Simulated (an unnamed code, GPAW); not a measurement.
## A 9-layer slab of Ag(100): work function by functional and basis

Aim: the work function of both faces of a 9-layer slab of Ag(100), and its spread over functionals and bases.

Main program and level: GPAW 26.7.0 and the unnamed code; unnamed-code plane waves; slab in vacuum with a dipole correction, relaxation, in the first sound run; inputs show where later runs differ.

## (1) Starting point

The cell holds 9 atoms: 9 Ag. Its edges and angles: a = 2.892 Å, b = 2.892 Å, c = 34.360 Å, α = 90.0°, β = 90.0°, γ = 90.0°. Vacuum lies along c.

Structure file:

```cif
data_structure
_symmetry_space_group_name_H-M 'P 1'
_symmetry_Int_Tables_number 1
_cell_length_a 2.8921
_cell_length_b 2.8921
_cell_length_c 34.3600
_cell_angle_alpha 90.000
_cell_angle_beta 90.000
_cell_angle_gamma 90.000
_cell_volume 287.39
loop_
_atom_site_label
_atom_site_type_symbol
_atom_site_fract_x
_atom_site_fract_y
_atom_site_fract_z
_atom_site_occupancy
Ag1 Ag 0.00000 0.00000 0.26193 1
Ag2 Ag 0.50000 0.50000 0.32145 1
Ag3 Ag 0.00000 0.00000 0.38097 1
Ag4 Ag 0.50000 0.50000 0.44048 1
Ag5 Ag 0.00000 0.00000 0.50000 1
Ag6 Ag 0.50000 0.50000 0.55952 1
Ag7 Ag 0.00000 0.00000 0.61903 1
Ag8 Ag 0.50000 0.50000 0.67855 1
Ag9 Ag 0.00000 0.00000 0.73807 1
```

## (2) Relaxation

Forces are removed first; all later runs use this geometry. The lowest 4 atoms are held at bulk positions and keep their forces.

input.yaml

```yaml
crystal:
  lattice:
    - [2.8920667351, 0.0, 0.0]
    - [0.0, 2.8920667351, 0.0]
    - [0.0, 0.0, 34.36]
  atoms:
    - { symbol: Ag, position: [0.0, 0.0, 0.2619324796] }
    - { symbol: Ag, position: [0.5, 0.5, 0.3214493597] }
    - { symbol: Ag, position: [0.0, 0.0, 0.3809662398] }
    - { symbol: Ag, position: [0.5, 0.5, 0.4404831199] }
    - { symbol: Ag, position: [0.0, 0.0, 0.5] }
    - { symbol: Ag, position: [0.5, 0.5, 0.5595168801] }
    - { symbol: Ag, position: [0.0, 0.0, 0.6190337602] }
    - { symbol: Ag, position: [0.5, 0.5, 0.6785506403] }
    - { symbol: Ag, position: [0.0, 0.0, 0.7380675204] }
kpoints:
  mp_grid: { grid: [11, 11, 1] }
hamiltonian:
  xc: pbe
scf:
  occupations: { method: fermi_dirac, width: 0.1 }
efield:
  axis: 3
  dipole_correction: true
  ramp_width: 0.05
relax:
  f_tol: 0.02
  max_steps: 60
  constraints: [{ sites: [0, 1, 2, 3] }]
output:
  write_potential: true
  write_density: true
  volumetric_format: npy
```

On the command line:

```console
> dft run input.yaml --threads 4 --pin off --max-ram 8192MiB --backend cpu --events-out ev --progress --plain --runs-dir out
```

Numbers of over 12 decimals in the logs are rounded to 6 here.

Output:

```text
Engine: dft, x86_64-unknown-linux-gnu
Pseudopotentials: kind: paw
Pseudopotential: Ag, paw, valence charge 19, recommended cutoff 420 eV (normal), Ag.paw
Functional definition: PBE
  parameter kappa = 0.804
  parameter beta = 0.066725
  exchange = pbe_x(kappa = kappa, mu = beta*pi^2/3)
  correlation = pbe_c(beta = beta)
Crystal: 9 atoms, lattice volume = 287.389 Å³
Basis set: ecut = 420 eV, 5575 PW (Γ), exchange–correlation on 40×40×480 points (8 copies of the dense FFT grid, shifted against one another)
Bands: 103, of which v1, the nominal top of the filled ones, is band 86 counted from 1 (85 counted from 0)
Symmetry: 8 space group operations
k-points: 21 of 121
Non-local potential: Ag, projectors of the file, l = 0: 3, l = 1: 2, l = 2: 2, l = 3: 1
PAW form: soft (Blöchl's): semilocal exchange-correlation on the pseudo side does not see the compensation charge
PAW one-centre angular grid: Ag, 590 points (default); XC on 64 Gauss nodes
Initial density: superposition of atomic densities (neutral atoms: chi_scale 0, normalization atom), corrected by the library's trained network
Initial wavefunctions: pseudopotential atomic-orbital guess
Functional: x = pbe(κ = 0.804, μ = 0.219515), c = pbe(β = 0.066725)
SCF iter   1: F=—  HF=-68314.117655 eV  |F-HF|=—  |Δ(HF+E_count)|=         —  Δρ=1.68e-3  dr2=4.33e-1  ethr=1.77e-3  p=0.000 e·Å  D=4.58e-13 V/Å  ΔV_dip=-0.00 eV  dr2_dipole=4.53e-9  V_vac-E_F(+/−)=4.09/4.09 eV  ⟨swp⟩=6.1  Hψ=8092  notcnv=0  defer=73
efield: sawtooth ramp at fractional position 0.9750 (placed from the atoms, in the widest stretch of the axis that holds none; the zero of the levels goes with the place), width 0.0500; the density the first Hamiltonian is built on has a dipole p = 0.000 e·Å; the dipole correction subtracts the counter field D = 4.58e-13 V/Å, which shifts the + side's vacuum level by -0.00 eV against the − side's; the planar-averaged density in the ramp window peaks in size at 3.7e-6 e/Å³
preconditioner: auto → LDOS  [metal: Δε(μ)=0.067 eV  Ē_g=9.734 eV  σ=0.100 eV  W_gap=0.16  n_scr=78 (ndim 8)  ℏωp=21.8 eV  f_vac=0.440  D(μ)=2.42/eV (n_scr^D=12)  β→1.0]
SCF iter   2: F=—  HF=-68314.107915 eV  |F-HF|=—  |Δ(HF+E_count)|=   9.74e-3  Δρ=7.25e-4  dr2=2.07e-3  ethr=2.53e-4  p=0.000 e·Å  D=2.48e-6 V/Å  ΔV_dip=-0.00 eV  dr2_dipole=5.98e-11  V_vac-E_F(+/−)=4.28/4.28 eV  ⟨swp⟩=1.6  Hψ=2604  notcnv=0  defer=131
SCF iter   3: F=—  HF=-68314.108491 eV  |F-HF|=—  |Δ(HF+E_count)|=   5.77e-4  Δρ=7.10e-4  dr2=1.56e-3  ethr=1.21e-6  p=-0.000 e·Å  D=-1.21e-6 V/Å  ΔV_dip=0.00 eV  dr2_dipole=1.47e-10  V_vac-E_F(+/−)=4.29/4.29 eV  ⟨swp⟩=3.0  Hψ=4321  notcnv=0  defer=131
SCF iter   4: F=—  HF=-68314.108189 eV  |F-HF|=—  |Δ(HF+E_count)|=   3.02e-4  Δρ=2.48e-4  dr2=1.53e-4  ethr=9.10e-7  p=0.000 e·Å  D=2.89e-7 V/Å  ΔV_dip=-0.00 eV  dr2_dipole=2.77e-11  V_vac-E_F(+/−)=4.29/4.29 eV  ⟨swp⟩=2.0  Hψ=3750  notcnv=0  defer=131
iter 5 did not close the SCF: its close was put off for the readings that it lacked (scf_convergence_deferred on its scf_iter line)
SCF iter   5: F=-68314.108148 eV  HF=-68314.108149 eV  |F-HF|=1.11e-6  |Δ(HF+E_count)|=   4.05e-5  Δρ=2.78e-5  dr2=2.36e-6  ethr=8.95e-8  p=-0.000 e·Å  D=-8.88e-9 V/Å  ΔV_dip=0.00 eV  dr2_dipole=2.72e-12  V_vac-E_F(+/−)=4.29/4.29 eV  ⟨swp⟩=2.4  Hψ=3273  notcnv=0  defer=131
SCF iter   6: F=-68314.108149 eV  HF=-68314.108149 eV  |F-HF|=1.33e-7  |Δ(HF+E_count)|=   1.90e-7  Δρ=8.22e-6  dr2=3.27e-7  ethr=1.38e-9  p=0.000 e·Å  D=3.19e-8 V/Å  ΔV_dip=-0.00 eV  dr2_dipole=1.41e-12  V_vac-E_F(+/−)=4.29/4.29 eV  ⟨swp⟩=8.4  Hψ=16589  notcnv=0
SCF 1 converged in 6 iterations: F = -68314.108149 eV  dr2 = 3.27e-7
  greatest PAW one-centre occupation: 1.000 electrons in one spin orbital (limit 2), on the Ag atom at site 6 (counted from 0), in its partial waves of l = 0
relax step   1: F+E_penalty+E_count = -68314.10814861 eV  Δ(F+E_penalty+E_count) = +0.000e0 eV  max|allowed force component| = 1.457e-1 eV/Å  Δτ_max = 0.0000 Å  (6 SCF iters, dr2 threshold 1.00e-5 eV, accepted)
Initial density: handed on by an earlier stage of this run
Initial wavefunctions: those handed on with the density
iter 1 solved again at ethr=4.73e-5 eV; its pass at ethr=3.10e-3 eV (dr2=8.08e-2 eV) is discarded
SCF iter   1: F=—  HF=-68314.165171 eV  |F-HF|=—  |Δ(HF+E_count)|=         —  Δρ=4.88e-3  dr2=7.65e-2  ethr=4.73e-5  p=-0.000 e·Å  D=-7.35e-7 V/Å  ΔV_dip=0.00 eV  dr2_dipole=1.43e-3  V_vac-E_F(+/−)=4.31/4.31 eV  ⟨swp⟩=2.0  Hψ=8392  notcnv=0  defer=159
efield: sawtooth ramp at fractional position 0.9750 (handed on by an earlier solve), width 0.0500; the density the first Hamiltonian is built on has a dipole p = -0.000 e·Å; the dipole correction subtracts the counter field D = -7.35e-7 V/Å, which shifts the + side's vacuum level by +0.00 eV against the − side's; the planar-averaged density in the ramp window peaks in size at 1.2e-6 e/Å³
preconditioner: auto → LDOS  [metal: Δε(μ)=0.077 eV  Ē_g=9.731 eV  σ=0.100 eV  W_gap=0.18  n_scr=78 (ndim 8)  ℏωp=21.8 eV  f_vac=0.434  D(μ)=2.41/eV (n_scr^D=12)  β→1.0]
SCF iter   2: F=—  HF=-68314.156668 eV  |F-HF|=—  |Δ(HF+E_count)|=   8.50e-3  Δρ=3.98e-3  dr2=8.42e-2  ethr=4.47e-5  p=0.004 e·Å  D=2.38e-3 V/Å  ΔV_dip=-0.08 eV  dr2_dipole=2.06e-2  V_vac-E_F(+/−)=4.22/4.30 eV  ⟨swp⟩=2.0  Hψ=3727  notcnv=0  defer=159
SCF iter   3: F=—  HF=-68314.140439 eV  |F-HF|=—  |Δ(HF+E_count)|=   1.62e-2  Δρ=6.27e-4  dr2=3.88e-3  ethr=4.47e-5  p=0.000 e·Å  D=1.61e-4 V/Å  ΔV_dip=-0.01 eV  dr2_dipole=1.86e-3  V_vac-E_F(+/−)=4.29/4.30 eV  ⟨swp⟩=2.0  Hψ=3215  notcnv=0  defer=159
SCF iter   4: F=—  HF=-68314.140818 eV  |F-HF|=—  |Δ(HF+E_count)|=   3.79e-4  Δρ=9.30e-4  dr2=2.33e-3  ethr=2.27e-6  p=0.001 e·Å  D=3.82e-4 V/Å  ΔV_dip=-0.01 eV  dr2_dipole=6.81e-5  V_vac-E_F(+/−)=4.28/4.29 eV  ⟨swp⟩=2.3  Hψ=3731  notcnv=0  defer=159
SCF iter   5: F=—  HF=-68314.140204 eV  |F-HF|=—  |Δ(HF+E_count)|=   6.14e-4  Δρ=6.24e-5  dr2=2.72e-5  ethr=1.36e-6  p=-0.000 e·Å  D=-2.34e-5 V/Å  ΔV_dip=0.00 eV  dr2_dipole=1.18e-5  V_vac-E_F(+/−)=4.29/4.29 eV  ⟨swp⟩=2.0  Hψ=3705  notcnv=0  defer=159
SCF iter   6: F=—  HF=-68314.140050 eV  |F-HF|=—  |Δ(HF+E_count)|=   1.54e-4  Δρ=1.83e-5  dr2=8.94e-7  ethr=7.75e-10  p=-0.000 e·Å  D=-1.24e-5 V/Å  ΔV_dip=0.00 eV  dr2_dipole=8.45e-9  V_vac-E_F(+/−)=4.29/4.29 eV  ⟨swp⟩=9.7  Hψ=17680  notcnv=0
SCF iter   7: F=-68314.140050 eV  HF=-68314.140050 eV  |F-HF|=9.89e-8  |Δ(HF+E_count)|=   4.97e-8  Δρ=5.33e-6  dr2=7.32e-8  ethr=5.23e-10  p=0.000 e·Å  D=1.61e-7 V/Å  ΔV_dip=-0.00 eV  dr2_dipole=1.79e-9  V_vac-E_F(+/−)=4.29/4.29 eV  ⟨swp⟩=7.9  Hψ=15486  notcnv=0
SCF 2 converged in 7 iterations: F = -68314.140050 eV  dr2 = 7.32e-8
  greatest PAW one-centre occupation: 1.000 electrons in one spin orbital (limit 2), on the Ag atom at site 2 (counted from 0), in its partial waves of l = 0
relax step   2: F+E_penalty+E_count = -68314.14005048 eV  Δ(F+E_penalty+E_count) = -3.190e-2 eV  max|allowed force component| = 6.449e-2 eV/Å  Δτ_max = 0.1928 Å  (7 SCF iters, dr2 threshold 1.33e-6 eV, accepted)
SCF iter   1: F=—  HF=-68314.172886 eV  |F-HF|=—  |Δ(HF+E_count)|=         —  Δρ=4.72e-3  dr2=7.12e-2  ethr=3.97e-4  p=0.000 e·Å  D=1.25e-6 V/Å  ΔV_dip=-0.00 eV  dr2_dipole=2.43e-6  V_vac-E_F(+/−)=4.31/4.31 eV  ⟨swp⟩=6.6  Hψ=5955  notcnv=0  defer=158
efield: sawtooth ramp at fractional position 0.9750 (handed on by an earlier solve), width 0.0500; the density the first Hamiltonian is built on has a dipole p = 0.000 e·Å; the dipole correction subtracts the counter field D = 1.25e-6 V/Å, which shifts the + side's vacuum level by -0.00 eV against the − side's; the planar-averaged density in the ramp window peaks in size at 9.1e-7 e/Å³
preconditioner: auto → LDOS  [metal: Δε(μ)=0.097 eV  Ē_g=9.668 eV  σ=0.100 eV  W_gap=0.23  n_scr=78 (ndim 8)  ℏωp=21.8 eV  f_vac=0.430  D(μ)=2.34/eV (n_scr^D=12)  β→1.0]
SCF iter   2: F=—  HF=-68314.165263 eV  |F-HF|=—  |Δ(HF+E_count)|=   7.62e-3  Δρ=3.92e-3  dr2=7.44e-2  ethr=4.16e-5  p=0.003 e·Å  D=1.67e-3 V/Å  ΔV_dip=-0.06 eV  dr2_dipole=1.88e-2  V_vac-E_F(+/−)=4.24/4.30 eV  ⟨swp⟩=2.1  Hψ=4223  notcnv=0  defer=168
SCF iter   3: F=—  HF=-68314.150224 eV  |F-HF|=—  |Δ(HF+E_count)|=   1.50e-2  Δρ=6.10e-4  dr2=2.95e-3  ethr=4.16e-5  p=-0.000 e·Å  D=-6.34e-5 V/Å  ΔV_dip=0.00 eV  dr2_dipole=1.34e-3  V_vac-E_F(+/−)=4.30/4.30 eV  ⟨swp⟩=2.0  Hψ=3075  notcnv=0  defer=168
SCF iter   4: F=—  HF=-68314.150461 eV  |F-HF|=—  |Δ(HF+E_count)|=   2.37e-4  Δρ=8.48e-4  dr2=1.92e-3  ethr=1.73e-6  p=0.000 e·Å  D=2.77e-4 V/Å  ΔV_dip=-0.01 eV  dr2_dipole=8.49e-5  V_vac-E_F(+/−)=4.29/4.30 eV  ⟨swp⟩=2.9  Hψ=3945  notcnv=0  defer=168
SCF iter   5: F=—  HF=-68314.149966 eV  |F-HF|=—  |Δ(HF+E_count)|=   4.95e-4  Δρ=5.99e-5  dr2=3.48e-5  ethr=1.12e-6  p=-0.000 e·Å  D=-1.05e-4 V/Å  ΔV_dip=0.00 eV  dr2_dipole=1.84e-5  V_vac-E_F(+/−)=4.30/4.30 eV  ⟨swp⟩=2.0  Hψ=3631  notcnv=0  defer=168
SCF iter   6: F=—  HF=-68314.149790 eV  |F-HF|=—  |Δ(HF+E_count)|=   1.76e-4  Δρ=1.72e-5  dr2=7.86e-7  ethr=2.03e-8  p=-0.000 e·Å  D=-9.46e-5 V/Å  ΔV_dip=0.00 eV  dr2_dipole=2.49e-8  V_vac-E_F(+/−)=4.30/4.30 eV  ⟨swp⟩=2.4  Hψ=3085  notcnv=0  defer=166
SCF iter   7: F=—  HF=-68314.149791 eV  |F-HF|=—  |Δ(HF+E_count)|=   7.97e-8  Δρ=6.39e-6  dr2=1.27e-7  ethr=5.85e-11  p=-0.000 e·Å  D=-8.07e-5 V/Å  ΔV_dip=0.00 eV  dr2_dipole=4.63e-9  V_vac-E_F(+/−)=4.30/4.30 eV  ⟨swp⟩=10.0  Hψ=15113  notcnv=0
SCF iter   8: F=-68314.149791 eV  HF=-68314.149791 eV  |F-HF|=9.58e-9  |Δ(HF+E_count)|=   5.01e-8  Δρ=1.85e-6  dr2=9.65e-9  ethr=5.85e-11  p=-0.000 e·Å  D=-7.05e-5 V/Å  ΔV_dip=0.00 eV  dr2_dipole=1.30e-12  V_vac-E_F(+/−)=4.30/4.30 eV  ⟨swp⟩=8.9  Hψ=13469  notcnv=0
SCF 3 converged in 8 iterations: F = -68314.149791 eV  dr2 = 9.65e-9
relax step   3: F+E_penalty+E_count = -68314.14979062 eV  Δ(F+E_penalty+E_count) = -9.740e-3 eV  max|allowed force component| = 1.019e-2 eV/Å  Δτ_max = 0.1516 Å  (8 SCF iters, accepted)
NSCF: frozen V_eff on 21 k-points
the band table was solved once a step of the walk had ended and its energy, with any forces and stress, was formed, with the checks that follow a solve (11190 applications of the Hamiltonian). They found nothing against the state; the energy, forces and stress were not computed again (output.eigenvalues in the input reference)
WARN: The output density's exchange-correlation potential varies sharply where the density is thin. Do not read a vacuum level from v_tot or v_xc, or from such a field of the output density. On a cell that repeats whose density bears no net charge and no dipole along the vacuum's axis use v_es (v_loc + v_h of the components); under efield.dipole_correction with no amplitude use v_es + v_field, which holds any externa [...]
SCF converged after 8 iterations
Free energy (F): -68314.149791 eV
Harris-Foulkes:  -68314.149791 eV  (|F-HF|=9.58e-9)
Internal energy: -68314.072130 eV  (E = F + TS)
E sigma→0 (E₀):  -68314.110960 eV
Entropy (-TS):   -0.077661 eV (-8.629 meV/atom)
Fermi energy:    7.294629 eV
Dipole field:    D = -0.000072 V/Å  (p = -0.000114 e·Å, saw-weighted, corrected)
Work function:   Φ+ = 4.2992 eV   Φ− = 4.2967 eV
Levels:          The Fermi level and band energies are counted from a zero that moves with the ramp; work functions are not
--- Per-component energies (eV) ---
  E_band       = -3811.681345
  E_kinetic    = 4744.816949
  E_local      = -393242.423975  (includes V_loc(G=0)·N_el)
  E_nonlocal   = 721.147419
  E_hartree    = 194891.116120
  E_xc         = -1661.955034
  E_vxc        = -2111.408002  (∫ρ·V_xc dr)
  E_paw        = -35119.454978  (= ΣΔE_a)
  E_vpaw       = -3706.039831  (= ΣTr[D̂ρ^β])
  E_aug_tail   = 0.002932  (compensation charges beyond the density's cutoff)
  E_efield     = 0.000000  (sawtooth field / dipole correction)
  E_vefield    = 0.001567  (∫n·V_field dr)
  E_ewald      = 161352.678438
  E_smearing   = -0.077661  (= −TS)
  E_closure    = 0.000000  (closes the sum)
  Σ components = -68314.149791   (vs F -68314.149791, Δ=0.00e0)
--- Forces (eV/Å), atoms counted from 1 ---
  atom   1  Ag    -0.00000000     0.00000000    -0.10892981
  atom   2  Ag     0.00000000     0.00000000    -0.14568020
  atom   3  Ag     0.00000000     0.00000000     0.00546458
  atom   4  Ag     0.00000000     0.00000000     0.25120447
  atom   5  Ag     0.00000000     0.00000000     0.00407822
  atom   6  Ag     0.00000000     0.00000000    -0.00849511
  atom   7  Ag     0.00000000     0.00000000    -0.01019278
  atom   8  Ag    -0.00000000     0.00000000     0.00680825
  atom   9  Ag    -0.00000000     0.00000000     0.00572718
  max |Σ_I F_I| component: 1.52e-5 eV/Å
--- Band table (eV; the first three rows and the last of 21) ---
  k-point 0: bands = [... 82 lower, 4.3636, 4.3636, 4.4313, 4.4635, 4.4635, 5.6084, 6.8845, 8.0716, ... 13 higher]
  k-point 1: bands = [... 82 lower, 4.2749, 4.2960, 4.4089, 4.4554, 4.8680, 5.9702, 7.2137, 8.3864, ... 13 higher]
  k-point 2: bands = [... 82 lower, 4.3436, 4.3975, 4.4099, 4.5872, 5.5302, 6.7020, 7.9747, 9.1811, ... 13 higher]
  k-point 20: bands = [... 82 lower, 9.2245, 9.4509, 10.0348, 10.0664, 10.9355, 10.9910, 11.9622, 11.9891, ... 13 higher]
--- Relaxed structure (3 steps of the walk, 3 accepted, 0 SCFs on fresh bases) ---
  F+E_penalty+E_count = -68314.14979062 eV   max|allowed force component| = 1.019e-2 eV/Å
  atoms:
    - { symbol: Ag, position: [0.0, 0.0, 0.261932] }
    - { symbol: Ag, position: [0.500000, 0.500000, 0.321449] }
    - { symbol: Ag, position: [0.0, 0.0, 0.380966] }
    - { symbol: Ag, position: [0.500000, 0.500000, 0.440483] }
    - { symbol: Ag, position: [0, 0.0, 0.502427] }
    - { symbol: Ag, position: [0.500000, 0.500000, 0.564286] }
    - { symbol: Ag, position: [0, 0.0, 0.626100] }
    - { symbol: Ag, position: [0.500000, 0.500000, 0.687717] }
    - { symbol: Ag, position: [0, 0.0, 0.748092] }
```

The job ended after 27 s (4 threads of INTEL XEON PLATINUM 8581C at 2.30GHz (Emerald Rapids), shared host; peak memory 1.1 GiB; 1.7 min of CPU time).

The steps of the relaxation:

| step | energy less that of the first step (eV) | largest force component (eV/Å) |
| --- | --- | --- |
| 1 | 0.0000 | 0.1457 |
| 2 | -0.0319 | 0.0645 |
| 3 | -0.0416 | 0.0102 |

Forces are held to the 8 operations that the run works with; a distortion that breaks them can't arise in this run.

The atoms that moved most (Å):

| atom | dx | dy | dz | length |
| --- | --- | --- | --- | --- |
| Ag9 | 0.000 | 0.000 | 0.344 | 0.344 |
| Ag8 | 0.000 | 0.000 | 0.315 | 0.315 |
| Ag7 | 0.000 | 0.000 | 0.243 | 0.243 |
| Ag6 | 0.000 | 0.000 | 0.164 | 0.164 |
| Ag5 | 0.000 | 0.000 | 0.083 | 0.083 |

This step gave:

```yaml
free_energy: -68314.1498 eV
smearing_term_ts: 0.07766 eV
symmetry_operations: 8
upper_work_function: 4.299 eV
lower_work_function: 4.297 eV
dipole_along_the_normal: -1.14e-4 e·Å
dipole_field: -7.17e-5 V/Å
vacuum_level_above: 11.59 eV
vacuum_level_below: 11.59 eV
```

The electrostatic potential energy of an electron (with the applied field's), less the Fermi level, planar mean oscillates, so the rows of the table below give means over windows of 2.15 Å about each position, cut where the curve ends. Its maxima inside the range that stand out by 2 % of the span (Å: eV): 10.0: -0.869, 12.0: -1.02, 14.2: -1.10, 16.2: -0.292, 18.3: -0.275, 20.5: -0.292, 22.6: -0.388, 24.6: -0.660. Its minima: 9.0: -10.2, 11.0: -10.5, 13.0: -10.4, 15.2: -10.4, 17.3: -10.3, 19.3: -10.3, 21.5: -10.3, 23.6: -10.4, 25.8: -10.1.

Electrostatic potential energy of an electron (with the applied field's), less the Fermi level, planar mean against z; means over each step:

| z (Å) | electrostatic potential energy of an electron (with the applied field's), less the Fermi level, planar mean (eV) |
| --- | --- |
| 1.07 | 4.30 |
| 3.22 | 4.30 |
| 5.37 | 4.29 |
| 7.52 | 1.71 |
| 9.67 | -6.04 |
| 11.82 | -6.24 |
| 13.97 | -6.27 |
| 16.12 | -5.72 |
| 18.27 | -5.71 |
| 20.42 | -5.71 |
| 22.57 | -5.75 |
| 24.72 | -5.94 |
| 26.87 | -0.143 |
| 29.02 | 4.28 |
| 31.17 | 4.30 |
| 33.32 | 4.30 |

The valence density, planar mean oscillates, so the rows of the table below give means over windows of 2.15 Å about each position, cut where the curve ends. Its maxima inside the range that stand out by 2 % of the span (Å: e/Å³): 9.0: 2.27, 11.0: 2.28, 13.0: 2.25, 15.2: 2.27, 17.3: 2.25, 19.3: 2.25, 21.5: 2.27, 23.6: 2.28, 25.8: 2.24. Its minima: 10.0: 0.264, 12.0: 0.268, 14.2: 0.271, 16.2: 0.233, 18.3: 0.233, 20.5: 0.235, 22.6: 0.240, 24.6: 0.254.

Valence density, planar mean against z; means over each step:

| z (Å) | valence density, planar mean (e/Å³) |
| --- | --- |
| 3.22 | 0 |
| 5.37 | 3.8e-4 |
| 7.52 | 0.176 |
| 9.67 | 1.13 |
| 11.82 | 1.15 |
| 13.97 | 1.16 |
| 16.12 | 1.08 |
| 18.27 | 1.08 |
| 20.42 | 1.08 |
| 22.57 | 1.09 |
| 24.72 | 1.13 |
| 26.87 | 0.430 |
| 29.02 | 8.1e-4 |
| 31.17 | 4.0e-6 |

The relaxation lowered the energy of the cell by 0.0416 eV.

[end of part 1 of 3]

[Logs are printed without paths, hosts, clocks, repeated set-up lines and the standing remarks that a program may print on its own settings, such as how far it seeks lower states.]

[Hosts, paths, dates, database ids (printed as entryN), source tags and the programs' standing remarks are cut or masked in the printed files.]
